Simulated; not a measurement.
# The 1T-HfS2 bilayer (AA) between two gates, part 2 of 2

Aim: screening and gap of the neutral 1T-HfS2 bilayer (AA) between oppositely charged gates.

Plane-wave DFT, PBE-D3(BJ), built-in PAW.

So far, gap along the path (eV): step 3 (gated layer, displacement field 0) 1.13; step 4 (displacement field 1.81 V/nm) 1.00; step 5 (displacement field -1.81 V/nm) 1.00; step 6 (displacement field 3.62 V/nm) 0.822; step 7 (displacement field -3.62 V/nm) 0.822.

## (8) Gated layer, displacement field 5.43 V/nm

input.yaml reads:

```yaml
crystal:
  lattice:
    - [3.6117830919, 0.0, 0.0]
    - [-1.805891546, 3.1278959106, 0.0]
    - [0.0, 0.0, 48.1093374792]
  atoms:
    - { symbol: S, position: [0.6666666667, 0.3333333333, 0.4094839179] }
    - { symbol: Hf, position: [0.0, 0.0, 0.4397904011] }
    - { symbol: S, position: [0.3333333333, 0.6666666667, 0.4700327492] }
    - { symbol: S, position: [0.6666666667, 0.3333333333, 0.5299672508] }
    - { symbol: Hf, position: [0.0, 0.0, 0.5602095989] }
    - { symbol: S, position: [0.3333333333, 0.6666666667, 0.5905160821] }
  periodic: [true, true, false]
  symmetry: { detect: true }
kpoints:
  mp_grid: { grid: [24, 24, 1] }
  band_path:
    path: [[0, 0, 0], [0.5, 0, 0], [0.33333333, 0.33333333, 0], [0, 0, 0]]
    npoints: 16
hamiltonian:
  xc: pbe
  dispersion: d3bj
scf:
  occupations: { method: fermi_dirac, width: 0.02585 }
  convergence: { dr2_threshold: 1.0e-10 }
output:
  forces: true
  eigenvalues: true
  dos: { projected: true, e_range: [-3, 3], de: 0.01 }
  write_potential: true
  write_density: true
  volumetric_format: npy
  elf: true
external_charges:
  - { charge: 0, barrier: 10, axis: 3, height: 31.409, sigma: 0.25 }
  - { charge: -0.033892, axis: 3, height: 32.909, sigma: 0.42 }
  - { charge: 0, barrier: 10, axis: 3, height: 16.7, sigma: 0.25 }
  - { charge: 0.033892, axis: 3, height: 15.2, sigma: 0.42 }
```

The run is started by

```
$ dft run input.yaml --threads 4 --pin off --max-ram 6144MiB --backend cpu --events-out ev --progress --plain --runs-dir out
```

Elapsed: 80 s, on 4 threads of Arm Neoverse V2, shared host; peak memory 1.7 GiB; 5.2 min of CPU time.

The gap, the smaller of path and mesh, is 0.641 eV.

## (9) The series together

This step: plane-wave DFT, PBE-D3(BJ), built-in PAW; response to a displacement field between two gates.

The potential behind each gate is read from every run and counted from the uncharged case.

This step gave:

| Item | Value |
| --- | --- |
| electrostatic distance between the gates | 8.290 Å |
| geometric distance between the gates | 17.71 Å |

Electron's potential behind the upper gate less behind the lower, less the value without field. Table of step of the electron's potential energy between the gates by displacement field D/eps0:

| displacement field D/eps0 (V/nm) | step of the electron's potential energy between the gates (eV) |
| --- | --- |
| -3.62 | -3.00 |
| -1.81 | -1.50 |
| 0.00 | 0 |
| 1.81 | 1.50 |
| 3.62 | 3.00 |
| 5.43 | 4.50 |

The smaller of the gaps on the path and on the k-mesh, counted as 0 under 0.03 eV. Gap against displacement field D/eps0:

| displacement field D/eps0 (V/nm) | gap (eV) |
| --- | --- |
| -3.62 | 0.822 |
| -1.81 | 1.00 |
| 0.00 | 1.13 |
| 1.81 | 1.00 |
| 3.62 | 0.822 |
| 5.43 | 0.641 |

By hand: 5.43 V/nm over the 17.71 Å between the sheets would give 9.61 V in vacuum; the run has 4.50 V, as over 8.29 Å.

## (10) The same run with other settings

This step: plane-wave DFT, PBE-D3(BJ), built-in PAW.

A run with a changed input: it repeats the earlier run at 1.81 V/nm with scf.lower_state_search to off, basis.ecutwfc to 14.7 Ry and kpoints.mp_grid.grid from [24, 24, 1] to [36, 36, 1].

input.yaml, the sections that differ from step 8:

```yaml
kpoints:
  mp_grid: { grid: [36, 36, 1] }
  band_path:
    path: [[0, 0, 0], [0.5, 0, 0], [0.33333333, 0.33333333, 0], [0, 0, 0]]
    npoints: 16
scf:
  occupations: { method: fermi_dirac, width: 0.02585 }
  convergence: { dr2_threshold: 1.0e-10 }
  lower_state_search: "off"
output:
  forces: true
  eigenvalues: true
  write_potential: true
  write_density: true
  volumetric_format: npy
external_charges:
  - { charge: 0, barrier: 10, axis: 3, height: 31.409, sigma: 0.25 }
  - { charge: -0.011297, axis: 3, height: 32.909, sigma: 0.42 }
  - { charge: 0, barrier: 10, axis: 3, height: 16.7, sigma: 0.25 }
  - { charge: 0.011297, axis: 3, height: 15.2, sigma: 0.42 }
basis:
  ecutwfc: "14.7 Ry"
# crystal, hamiltonian: as in step 8
```

It took 50 s on 4 threads; peak memory 0.96 GiB.

| quantity | this run | earlier run | difference |
| --- | --- | --- | --- |
| gap along the path (eV) | 0.9567 | 1.002 | -0.045 |
| smallest direct gap along the path (eV) | 1.814 | 1.874 | -0.060 |
| gap on the k-mesh (eV) | 0.9567 | 1.002 | -0.045 |
| potential beyond the upper barrier and gate, less the barrier, from the Fermi level (eV) | 6.590 | 6.467 | 0.12 |

What moves beyond 0.01 in its unit (for the dipole 0.5 % and 5e-5 e·Å): potential beyond the upper barrier and gate, less the barrier, from the Fermi level (+0.123 eV), smallest direct gap along the path (-0.06 eV), gap along the path (-0.0454 eV) and gap on the k-mesh (-0.0454 eV).

The change shows in the results, which are not taken further.

## (11) A changed input

Another changed input: it repeats the earlier run at 1.81 V/nm with scf.initial_density.chi_scale to 0.1.

Edit input.yaml of step 10 so:

```diff
@@ -15,3 +15,3 @@
 kpoints:
-  mp_grid: { grid: [36, 36, 1] }
+  mp_grid: { grid: [24, 24, 1] }
   band_path:
@@ -25,3 +25,3 @@
   convergence: { dr2_threshold: 1.0e-10 }
-  lower_state_search: "off"
+  initial_density: { chi_scale: 0.1 }
 output:
@@ -37,3 +37 @@
   - { charge: 0.011297, axis: 3, height: 15.2, sigma: 0.42 }
-basis:
-  ecutwfc: "14.7 Ry"
```

Elapsed: 84 s, on 4 threads; peak memory 1.5 GiB.

| quantity | this run | earlier run | difference |
| --- | --- | --- | --- |
| gap along the path (eV) | 1.002 | 1.002 | 0 |
| smallest direct gap along the path (eV) | 1.874 | 1.874 | -1.0e-6 |
| gap on the k-mesh (eV) | 1.002 | 1.002 | -7.9e-7 |
| potential beyond the upper barrier and gate, less the barrier, from the Fermi level (eV) | 6.467 | 6.467 | 0 |

Nothing in the table moves by 0.01 in its unit. The run took 18 SCF cycles against 16.

The change did no harm here.

## (12) Outcome

```yaml
gap_with_uncharged_gates: 1.13 eV
electrostatic_distance_between_the_gates: 8.29 Å
geometric_distance_between_the_gates: 17.7 Å
gap_at_5p43_v_nm: 0.641 eV
```

**Reading.** The gap goes from 1.13 to 0.64 eV at 5.4 V/nm. The layers screen the field: the voltage is that of a vacuum gap 9.4 Å narrower than the real distance. The gates are charged sheets behind model barriers, not atoms. Gaps are the smaller of those on the path and on the mesh; band edges between these points would make them smaller still. Spin-orbit coupling is left out, which matters for the bands of elements this heavy.

[Logs are printed without paths, hosts, clocks, repeated set-up lines and the standing remarks that a program may print on its own settings, such as how far it seeks lower states.]

[Hosts, paths, dates, database ids (printed as entryN), source tags and the programs' standing remarks are cut or masked in the printed files.]

[Maps of the electrostatic potential energy from the program leave out the sawtooth potential of an applied field or a dipole correction, so their vacuum need not be flat; planar profiles and work functions include it.]
